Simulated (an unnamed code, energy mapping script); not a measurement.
**EuMg2Bi2: energy mapping under LDA+U (3 eV)**

How strongly do the moments of EuMg2Bi2 couple under LDA+U (3 eV)? The plan is to run several orders and fit a Heisenberg model.

Method: LDA with U = 3 eV on Eu f, ortho-atomic projectors; plane waves, U on orthogonalised atomic orbitals unless named otherwise, collinear spin, no spin–orbit coupling, in the unnamed code.

### Step 1. Starting point

It takes space group P-3m1 (No. 164, trigonal). Conventional cell: a = 4.772 Å, b = 4.772 Å, c = 7.837 Å, α = 90.00°, β = 90.00°, γ = 120.00°. Nearest to Eu lie 6 Bi at 3.38 Å. Nearest to Mg lie 4 Bi at 2.92 to 2.96 Å. Nearest to Bi lie 4 Mg at 2.92 to 2.96 Å and 3 Eu at 3.38 Å. Farther neighbours are not listed.

A Hubbard U penalises fractional filling of the shell. It raises the cost of virtual hops to the neighbours, so couplings that rest on such hops usually weaken.

### Step 2. A run to fix the orbital filling

A corrected shell can settle in several orbital fillings. One parallel run, with an occupation width a fifth wider than the orders use, therefore is to supply the occupation matrices. All orders start from them.

The input, input.yaml:

```yaml
crystal:
  lattice:
    - [4.7716, 0.0, 0.0]
    - [-2.3858, 4.132326817, 0.0]
    - [0.0, 0.0, 7.8365]
  atoms:
    - { symbol: Eu, position: [0.0, 0.0, 0.0], spin: 7.0 }
    - { symbol: Mg, position: [0.666666667, 0.333333333, 0.6276] }
    - { symbol: Mg, position: [0.333333333, 0.666666667, 0.3724] }
    - { symbol: Bi, position: [0.666666667, 0.333333333, 0.24992] }
    - { symbol: Bi, position: [0.333333333, 0.666666667, 0.75008] }
magnetization:
  spin_polarized: true
kpoints:
  mp_grid: { grid: [7, 7, 4] }
hamiltonian:
  xc: lda
  hubbard:
    sites: [{ species: Eu, l: f, u_eff: 3.0 }]
    projectors: ortho-atomic
scf:
  occupations: { method: fermi_dirac, width: 0.12 }
output:
  eigenvalues: true
```

The run is started by

```bash
$ dft run input.yaml --threads 4 --pin off --max-ram 8192MiB --backend cpu --events-out ev --progress --plain --runs-dir out
```

Numbers of over 12 decimals in the logs are rounded to 6 here.

The log of the run:

```text
Engine: dft, aarch64-unknown-linux-gnu
Pseudopotentials: kind: paw
Pseudopotential: Eu, paw, valence charge 17, recommended cutoff 420 eV (normal), Eu.paw
Pseudopotential: Mg, paw, valence charge 10, recommended cutoff 420 eV (normal), Mg.paw
Pseudopotential: Bi, paw, valence charge 15, recommended cutoff 420 eV (normal), Bi.paw
Functional definition: SPW92
  exchange = slater_x
  correlation = pw_c
Crystal: 5 atoms, lattice volume = 154.519 Å³
Basis set: ecut = 420 eV, 3009 PW (Γ)
Bands: 47, of which v1, the nominal top of the filled ones, is band 34 counted from 1 (33 counted from 0)
Symmetry: 12 space group operations
Space group: P-3m1 (ITA 164), of the structure as read, at distance tolerance 5.4e-5 Å
Magnetic group: BNS 164.85 (UNI 1315), of the structure as read, at distance tolerance 5.4e-5 Å
k-points: 28 of 196
Non-local potential: Eu, projectors of the file, l = 0: 3, l = 1: 2, l = 2: 2, l = 3: 3
Non-local potential: Mg, projectors of the file, l = 0: 3, l = 1: 2, l = 2: 1
Non-local potential: Bi, projectors of the file, l = 0: 2, l = 1: 2, l = 2: 2, l = 3: 2
PAW form: soft (Blöchl's): semilocal exchange-correlation on the pseudo side does not see the compensation charge
PAW frozen core: Eu, regenerated for the run's functional, and the local potential with it (the file was generated under x = pbe(κ = 0.804, μ = 0.219515), c = pbe(β = 0.066725))
PAW frozen core: Mg, regenerated for the run's functional, and the local potential with it (the file was generated under x = pbe(κ = 0.804, μ = 0.219515), c = pbe(β = 0.066725))
PAW frozen core: Bi, regenerated for the run's functional, and the local potential with it (the file was generated under x = pbe(κ = 0.804, μ = 0.219515), c = pbe(β = 0.066725))
PAW one-centre angular grid: Eu, 590 points (default); XC on 64 Gauss nodes
PAW one-centre angular grid: Mg, 110 points (default); XC on 64 Gauss nodes
PAW one-centre angular grid: Bi, 590 points (default); XC on 64 Gauss nodes
Initial density: superposition of atomic densities (chi_scale 0.1, normalization cell, long waves kept (reshape's long-wave potential 0.09 eV rms))
Initial wavefunctions: pseudopotential atomic-orbital guess
Functional: x = slater, c = lda
SCF iter   1: F=—  HF=-36542.666971 eV  |F-HF|=—  |Δ(HF+E_count)|=         —  Δρ=3.65e-2 (↑3.65e-2 ↓2.37e-2)  dr2=3.13e0  dr2_m=5.58e-1  M=6.935 μB ∫|m|=7.083 μB  β_m=0.30  ethr=3.10e-3  ⟨swp⟩=6.7  Hψ=10340  notcnv=0  defer=16
preconditioner: auto → Kerker (q_TF=auto, 2.374 Å⁻¹)  [metal: Δε(μ)=0.062 eV  Ē_g=7.575 eV  σ=0.120 eV  W_gap=0.13  n_scr=34 (ndim 8)  ℏωp=14.3 eV  f_vac=0.008  D(μ)=0.71/eV (n_scr^D=2)]
[...]
SCF iter   4: F=—  HF=-36543.498864 eV  |F-HF|=—  |Δ(HF+E_count)|=   1.42e-5  Δρ=3.86e-5 (↑3.22e-5 ↓3.86e-5)  dr2=7.91e-5  dr2_m=1.58e-7  M=6.997 μB ∫|m|=7.182 μB  β_m=0.66  ethr=1.38e-7  ⟨swp⟩=1.5  Hψ=2781  notcnv=0
SCF iter   5: F=—  HF=-36543.498849 eV  |F-HF|=—  |Δ(HF+E_count)|=   1.46e-5  Δρ=1.80e-5 (↑1.80e-5 ↓1.10e-5)  dr2=4.14e-6  dr2_m=4.37e-8  M=6.997 μB ∫|m|=7.183 μB  β_m=0.83  ethr=1.18e-7  ⟨swp⟩=1.9  Hψ=2944  notcnv=0
SCF iter   6: F=—  HF=-36543.498849 eV  |F-HF|=—  |Δ(HF+E_count)|=   7.14e-7  Δρ=8.72e-6 (↑8.72e-6 ↓3.88e-6)  dr2=3.71e-7  dr2_m=2.78e-8  M=6.997 μB ∫|m|=7.183 μB  β_m=0.92  ethr=6.18e-9  ⟨swp⟩=2.2  Hψ=3200  notcnv=0
SCF iter   7: F=—  HF=-36543.498849 eV  |F-HF|=—  |Δ(HF+E_count)|=  6.98e-10  Δρ=4.26e-6 (↑4.26e-6 ↓2.16e-6)  dr2=1.20e-7  dr2_m=4.51e-9  M=6.997 μB ∫|m|=7.183 μB  β_m=0.96  ethr=5.53e-10  ⟨swp⟩=1.6  Hψ=2881  notcnv=0
SCF iter   8: F=-36543.498849 eV  HF=-36543.498849 eV  |F-HF|=2.51e-9  |Δ(HF+E_count)|=   4.55e-9  Δρ=1.35e-6 (↑1.35e-6 ↓8.96e-7)  dr2=1.05e-8  dr2_m=3.63e-10  M=6.997 μB ∫|m|=7.183 μB  ethr=1.49e-10  ⟨swp⟩=4.7  Hψ=6939  notcnv=0
SCF 1 converged in 8 iterations: F = -36543.498849 eV  dr2 = 1.05e-8
[...]
SCF converged after 16 iterations (8 of them in the search for the orbital order of the open f shells)
Magnetization: 6.9970 μB (36.9985 up, 30.0015 down)
Absolute magnetization: 7.1835 μB (∫|ρ↑−ρ↓|, with the PAW one-centre terms)
Spin contamination: 0.0198 ħ² per cell (⟨S²⟩ above its minimum at these occupations)
Per-site moments (μB) at R_I (Å): [(6.937088, 1.394293), (-0.00786893, 1.203386), (-0.00786893, 1.203386), (-0.018769, 1.203386), (-0.018769, 1.203386)]
Free energy (F): -36543.498849 eV
Harris-Foulkes:  -36543.498849 eV  (|F-HF|=2.51e-9)
Internal energy: -36543.486608 eV  (E = F + TS)
E sigma→0 (E₀):  -36543.492728 eV
Entropy (-TS):   -0.012241 eV (-2.448 meV/atom)
Fermi energy:    8.416231 eV
--- Per-component energies (eV) ---
  E_band       = -975.254332
  E_kinetic    = 1111.832603
  E_local      = -8681.251535  (includes V_loc(G=0)·N_el)
  E_nonlocal   = 1803.114321
  E_hartree    = 3117.983326
  E_xc         = -531.793514
  E_vxc        = -563.891795  (∫ρ·V_xc dr)
  E_hubbard    = 0.086053  (on-site DFT+U / exact-exchange correction)
  E_vhub       = -10.269456  (the Hubbard potential's part of the band-sum identity)
  E_paw        = -27443.469201  (= ΣΔE_a)
  E_vpaw       = -870.756172  (= ΣTr[D̂ρ^β])
  E_aug_tail   = -0.001053  (compensation charges beyond the density's cutoff)
  E_ewald      = -5921.413687
  E_core_change = 1.426077  (= ΣΔE_core)
  E_smearing   = -0.012241  (= −TS)
  E_closure    = -0.000000  (closes the sum)
  Σ components = -36543.498849   (vs F -36543.498849, Δ=0.00e0)
--- Band table (eV; the first three rows and the last of 56) ---
  k-point 0 ↑: bands = [... 30 lower, 7.3106, 7.3503, 7.3503, 7.3907, 8.3191, 8.3191, 8.3446, 8.4688, ... 9 higher]
  k-point 1 ↑: bands = [... 30 lower, 7.3050, 7.3514, 7.3514, 7.3908, 7.4954, 8.1063, 8.1063, 8.9899, ... 9 higher]
  k-point 2 ↑: bands = [... 30 lower, 7.3035, 7.3522, 7.3522, 7.3908, 7.4182, 7.8997, 7.8997, 8.9331, ... 9 higher]
  k-point 27 ↓: bands = [... 30 lower, 9.8612, 9.9177, 11.3164, 11.5232, 11.8718, 12.2877, 12.4203, 12.8432, ... 9 higher]
Occupation matrices written to <dir>
```

Run time: 41 s. Hardware: 4 threads of Arm Neoverse N1, shared host; peak memory 0.66 GiB.

Numbers from this step:

```yaml
final_state: ferromagnetic
electrons_in_the_corrected_shells: 6.961 e
largest_moment: 6.937 μB
```

### Step 3. Run 1 (parallel; cell A, 10 atoms)

The parallel order is the zero of energy for this cell and mesh.

The input, input.yaml:

```yaml
crystal:
  lattice:
    - [-4.7716, 0.0, 0.0]
    - [0.0, 8.264653634, 0.0]
    - [2.3858, -4.132326817, -7.8365]
  atoms:
    - { symbol: Eu, position: [0.0, 0.0, 0.0], spin: 7.0 }
    - { symbol: Eu, position: [0.5, 0.5, 0.0], spin: 7.0 }
    - { symbol: Mg, position: [0.186199999, 0.852866666, 0.3724] }
    - { symbol: Mg, position: [0.6862, 0.352866667, 0.3724] }
    - { symbol: Mg, position: [0.8138, 0.147133334, 0.6276] }
    - { symbol: Mg, position: [0.3138, 0.647133333, 0.6276] }
    - { symbol: Bi, position: [0.37504, 0.041706666, 0.75008] }
    - { symbol: Bi, position: [0.87504, 0.541706667, 0.75008] }
    - { symbol: Bi, position: [0.62496, 0.958293334, 0.24992] }
    - { symbol: Bi, position: [0.12496, 0.458293333, 0.24992] }
magnetization:
  spin_polarized: true
kpoints:
  mp_grid: { grid: [6, 4, 6] }
hamiltonian:
  xc: lda
  hubbard:
    sites:
      - { species: Eu, l: f, u_eff: 3.0 }
      - { site: 0, l: f, u_eff: 3.0, starting_ns: [{ spin: up, occupation_matrix: eu1_major }, { spin: down, occupation_matrix: eu1_minor }] }
      - { site: 1, l: f, u_eff: 3.0, starting_ns: [{ spin: up, occupation_matrix: eu1_major }, { spin: down, occupation_matrix: eu1_minor }] }
    projectors: ortho-atomic
    occupation_matrices:
      eu1_major:
        matrix:
          - [0.994, 0.0, 0.0, 0.0, 0.0, 0.0, -0.001]
          - [0.0, 0.993, 0.0, 0.0, 0.002, 0.0, 0.0]
          - [0.0, 0.0, 0.993, 0.002, 0.0, 0.0, 0.0]
          - [0.0, 0.0, 0.002, 0.992, 0.0, 0.0, 0.0]
          - [0.0, 0.002, 0.0, 0.0, 0.992, 0.0, 0.0]
          - [0.0, 0.0, 0.0, 0.0, 0.0, 0.995, 0.0]
          - [-0.001, 0.0, 0.0, 0.0, 0.0, 0.0, 0.992]
      eu1_minor:
        matrix:
          - [0.002, 0.0, 0.0, 0.0, 0.0, 0.0, 0.001]
          - [0.0, 0.001, 0.0, 0.0, 0.0, 0.0, 0.0]
          - [0.0, 0.0, 0.001, 0.0, 0.0, 0.0, 0.0]
          - [0.0, 0.0, 0.0, 0.002, 0.0, 0.0, 0.0]
          - [0.0, 0.0, 0.0, 0.0, 0.002, 0.0, 0.0]
          - [0.0, 0.0, 0.0, 0.0, 0.0, 0.001, 0.0]
          - [0.001, 0.0, 0.0, 0.0, 0.0, 0.0, 0.002]
scf:
  occupations: { method: fermi_dirac, width: 0.1 }
output:
  eigenvalues: true
```

The log of the run:

```text
[...]
Crystal: 10 atoms, lattice volume = 309.037 Å³
Basis set: ecut = 420 eV, 6025 PW (Γ)
Bands: 89, of which v1, the nominal top of the filled ones, is band 67 counted from 1 (66 counted from 0)
Symmetry: 8 space group operations
[...]
k-points: 47 of 144
[...]
Starting moments: Σ|m| = 14 μB on 2 of 10 sites
[...]
SCF iter   1: F=—  HF=-73085.584788 eV  |F-HF|=—  |Δ(HF+E_count)|=         —  Δρ=1.69e-1 (↑1.69e-1 ↓1.24e-1)  dr2=1.15e1  dr2_m=6.01e1  M=14.015 μB ∫|m|=15.085 μB  β_m=1.00  ethr=3.10e-3  ⟨swp⟩=6.5  Hψ=30541  notcnv=0
[...]
spin=Collinear: Resta preconditioning applied to the charge; magnetization (m = ρ↑ − ρ↓) channel mixes plain (no charge-response kernel on spin).
SCF iter   2: F=—  HF=-73070.819395 eV  |F-HF|=—  |Δ(HF+E_count)|=    1.48e1  Δρ=3.01e-2 (↑3.01e-2 ↓1.38e-2)  dr2=3.22e0  dr2_m=1.08e0  M=14.001 μB ∫|m|=14.645 μB  β_m=1.00  ethr=3.10e-3  ⟨swp⟩=3.7  Hψ=21854  notcnv=0  defer=73
[...]
SCF iter   5: F=—  HF=-73084.807513 eV  |F-HF|=—  |Δ(HF+E_count)|=    3.78e0  Δρ=3.32e-3 (↑1.15e-3 ↓3.32e-3)  dr2=2.54e-2  dr2_m=1.15e-2  M=13.998 μB ∫|m|=14.400 μB  β_m=0.30  ethr=5.76e-5  ⟨swp⟩=2.1  Hψ=13986  notcnv=0  defer=672
[...]
spin-set hold released at iteration 5 (site moments contracting): the magnetisation degrees of freedom join the quasi-Newton model from the next iteration; the mixer history was flushed
SCF iter   6: F=—  HF=-73085.982381 eV  |F-HF|=—  |Δ(HF+E_count)|=    1.17e0  Δρ=3.09e-3 (↑1.95e-3 ↓3.09e-3)  dr2=9.29e-3  dr2_m=1.69e-2  M=13.997 μB ∫|m|=14.383 μB  β_m=0.61  ethr=1.90e-5  ⟨swp⟩=2.2  Hψ=13264  notcnv=0  defer=672
[...]
SCF iter  13: F=-73086.996785 eV  HF=-73086.996785 eV  |F-HF|=1.73e-9  |Δ(HF+E_count)|=   8.22e-9  Δρ=1.65e-6 (↑1.65e-6 ↓6.34e-7)  dr2=7.64e-9  dr2_m=2.00e-9  M=13.997 μB ∫|m|=14.366 μB  ethr=7.46e-11  ⟨swp⟩=14.1  Hψ=35913  notcnv=0
SCF 1 converged in 13 iterations: F = -73086.996785 eV  dr2 = 7.64e-9
[...]
SCF converged after 13 iterations
Magnetization: 13.9968 μB (73.9984 up, 60.0016 down)
Absolute magnetization: 14.3676 μB (∫|ρ↑−ρ↓|, with the PAW one-centre terms)
[...]
Per-site moments (μB) at R_I (Å): [(6.938253, 1.394293), (6.938253, 1.394293), (-0.00791474, 1.203386), (-0.00791474, 1.203386), (-0.00791474, 1.203386), (-0.00791474, 1.203386), (-0.018516, 1.203386), (-0.018516, 1.203386), (-0.018516, 1.203386), (-0.018516, 1.203386)]
Free energy (F): -73086.996785 eV
[...]
Internal energy: -73086.985691 eV  (E = F + TS)
E sigma→0 (E₀):  -73086.991238 eV
Entropy (-TS):   -0.011094 eV (-1.109 meV/atom)
Fermi energy:    8.421467 eV
[...]
--- Specified on-site occupations, and those of the state reported ---
  electrons in the specified blocks: 13.9240 specified, 13.9253 found
  site 0 (l=f) ↓: largest change of an orbital's occupation 0.0010; electrons 0.0110 specified, 0.0094 found; spectral distance 0.0012
[...]
site 1 (l=f) ↑: largest change of an orbital's occupation 0.0007; electrons 6.9510 specified, 6.9533 found; spectral distance 0.0011
[...]
--- Band table (eV; the first three rows and the last of 94) ---
  k-point 0 ↑: bands = [... 63 lower, 7.3599, 7.3601, 7.3690, 7.3707, 7.3818, 7.4005, 7.6154, 7.6846, ... 18 higher]
  k-point 1 ↑: bands = [... 63 lower, 7.3605, 7.3607, 7.3690, 7.3707, 7.3805, 7.4005, 7.5084, 7.6353, ... 18 higher]
  k-point 2 ↑: bands = [... 63 lower, 7.3614, 7.3616, 7.3690, 7.3707, 7.3740, 7.4006, 7.4196, 7.4507, ... 18 higher]
  k-point 46 ↓: bands = [... 63 lower, 10.0055, 10.1696, 10.8429, 10.8970, 11.2908, 11.6355, 11.9577, 12.3247, ... 18 higher]
Occupation matrices written to <dir>
```

The job ended after 1.9 min (4 threads; peak memory 2.3 GiB).

Spin moment in the sphere by atom:

```tsv
atom	spin moment in the sphere (μB)
Eu1	6.94
Eu2	6.94
Mg3	-0.01
Mg4	-0.01
Mg5	-0.01
Mg6	-0.01
Bi7	-0.02
Bi8	-0.02
Bi9	-0.02
Bi10	-0.02
```

The run ends ferromagnetic.

### Step 4. Run 2 (compensated +−; cell A, 10 atoms)

This order reverses 4 of the 6 neighbours at 4.77 Å, counted for an average magnetic atom.

input.yaml, as its differences from that of step 3:

```diff
@@ -7,3 +7,3 @@
     - { symbol: Eu, position: [0.0, 0.0, 0.0], spin: 7.0 }
-    - { symbol: Eu, position: [0.5, 0.5, 0.0], spin: 7.0 }
+    - { symbol: Eu, position: [0.5, 0.5, 0.0], spin: -7.0 }
     - { symbol: Mg, position: [0.186199999, 0.852866666, 0.3724] }
@@ -26,3 +26,3 @@
       - { site: 0, l: f, u_eff: 3.0, starting_ns: [{ spin: up, occupation_matrix: eu1_major }, { spin: down, occupation_matrix: eu1_minor }] }
-      - { site: 1, l: f, u_eff: 3.0, starting_ns: [{ spin: up, occupation_matrix: eu1_major }, { spin: down, occupation_matrix: eu1_minor }] }
+      - { site: 1, l: f, u_eff: 3.0, starting_ns: [{ spin: up, occupation_matrix: eu1_minor }, { spin: down, occupation_matrix: eu1_major }] }
     projectors: ortho-atomic
```

The log of the run:

```text
[...]
Crystal: 10 atoms, lattice volume = 309.037 Å³
Basis set: ecut = 420 eV, 6025 PW (Γ)
Bands: 89, of which v1, the nominal top of the filled ones, is band 67 counted from 1 (66 counted from 0)
Symmetry: 4 space group operations
[...]
k-points: 47 of 144
[...]
Starting moments: Σ|m| = 14 μB on 2 of 10 sites
Starting magnetic order: antiferromagnet; a translation exchanges its spin sublattices: spin-degenerate at every k-point
[...]
WARN: the translation (0.5, 0.5, 0) carries every atom to within crystal.symmetry.tolerance of an atom of its element with the starting moment reversed, but both spin channels are solved: site 5 translated lies 1.00e-9 (fractional; 8.26e-9 Å) from site 4 (counted from 0 in this solve's list of atoms, which can differ from the deck's where the deck declares a space group, asks for a supercell or sets defects), and one [...]
SCF iter   1: F=—  HF=-73085.666793 eV  |F-HF|=—  |Δ(HF+E_count)|=         —  Δρ=1.48e-1 (↑1.48e-1 ↓1.48e-1)  dr2=1.16e1  dr2_m=6.02e1  M=-0.000 μB ∫|m|=14.948 μB  β_m=1.00  ethr=3.10e-3  ⟨swp⟩=6.6  Hψ=31459  notcnv=0  defer=2
[...]
SCF iter  12: F=-73086.993133 eV  HF=-73086.993133 eV  |F-HF|=3.90e-9  |Δ(HF+E_count)|=   2.48e-8  Δρ=2.39e-6 (↑2.39e-6 ↓2.39e-6)  dr2=8.42e-8  dr2_m=3.09e-9  M=0.000 μB ∫|m|=14.303 μB  ethr=7.46e-11  ⟨swp⟩=15.7  Hψ=47615  notcnv=0
SCF 1 converged in 12 iterations: F = -73086.993133 eV  dr2 = 8.42e-8
[...]
SCF converged after 12 iterations
Magnetization: 0.0000 μB (67.0000 up, 67.0000 down)
Absolute magnetization: 14.3037 μB (∫|ρ↑−ρ↓|, with the PAW one-centre terms)
[...]
Per-site moments (μB) at R_I (Å): [(6.939815, 1.394293), (-6.939815, 1.394293), (-0.00518907, 1.203386), (0.00518908, 1.203386), (-0.00518907, 1.203386), (0.00518908, 1.203386), (-0.00667799, 1.203386), (0.00667799, 1.203386), (-0.00667799, 1.203386), (0.00667799, 1.203386)]
Free energy (F): -73086.993133 eV
[...]
Internal energy: -73086.983475 eV  (E = F + TS)
E sigma→0 (E₀):  -73086.988304 eV
Entropy (-TS):   -0.009658 eV (-0.966 meV/atom)
Fermi energy:    8.414096 eV
[...]
--- Specified on-site occupations, and those of the state reported ---
  electrons in the specified blocks: 13.9240 specified, 13.9289 found
[...]
--- Band table (eV; the first three rows and the last of 94) ---
  k-point 0 ↑: bands = [... 63 lower, 7.5565, 8.1815, 8.1931, 8.2272, 8.5262, 9.0448, 9.0462, 9.4474, ... 18 higher]
  k-point 1 ↑: bands = [... 63 lower, 7.5197, 7.5828, 8.0786, 8.0888, 8.8874, 9.0192, 9.2989, 9.6146, ... 18 higher]
  k-point 2 ↑: bands = [... 63 lower, 7.4292, 7.4580, 7.8730, 7.8824, 8.7513, 9.0087, 9.7322, 9.9387, ... 18 higher]
  k-point 46 ↓: bands = [... 63 lower, 7.4074, 7.4598, 7.4730, 7.5340, 8.7648, 8.9026, 9.6017, 9.9345, ... 18 higher]
Occupation matrices written to <dir>
```

The job ended after 2 min (4 threads; peak memory 2.4 GiB).

Spin moment in the sphere by atom:

```tsv
atom	spin moment in the sphere (μB)
Eu1	6.94
Eu2	-6.94
Mg3	-0.01
Mg4	0.01
Mg5	-0.01
Mg6	0.01
Bi7	-0.01
Bi8	0.01
Bi9	-0.01
Bi10	0.01
```

The run ends antiferromagnetic, 1.47 meV a magnetic atom above the parallel order of its cell (energies taken at zero occupation width, not the printed F).

[end of part 1 of 2]

[Logs and program files are shortened in this print: banners, set-up blocks, solver, clock and traceback lines can be left out without a mark of their own.]

[Logs are printed without paths, hosts, clocks, repeated set-up lines and the standing remarks that a program may print on its own settings, such as how far it seeks lower states.]

[Hosts, paths, dates, database ids (printed as entryN), source tags and the programs' standing remarks are cut or masked in the printed files.]

[Where a cell is said to come from a database of computed structures, the database is the Materials Project.]
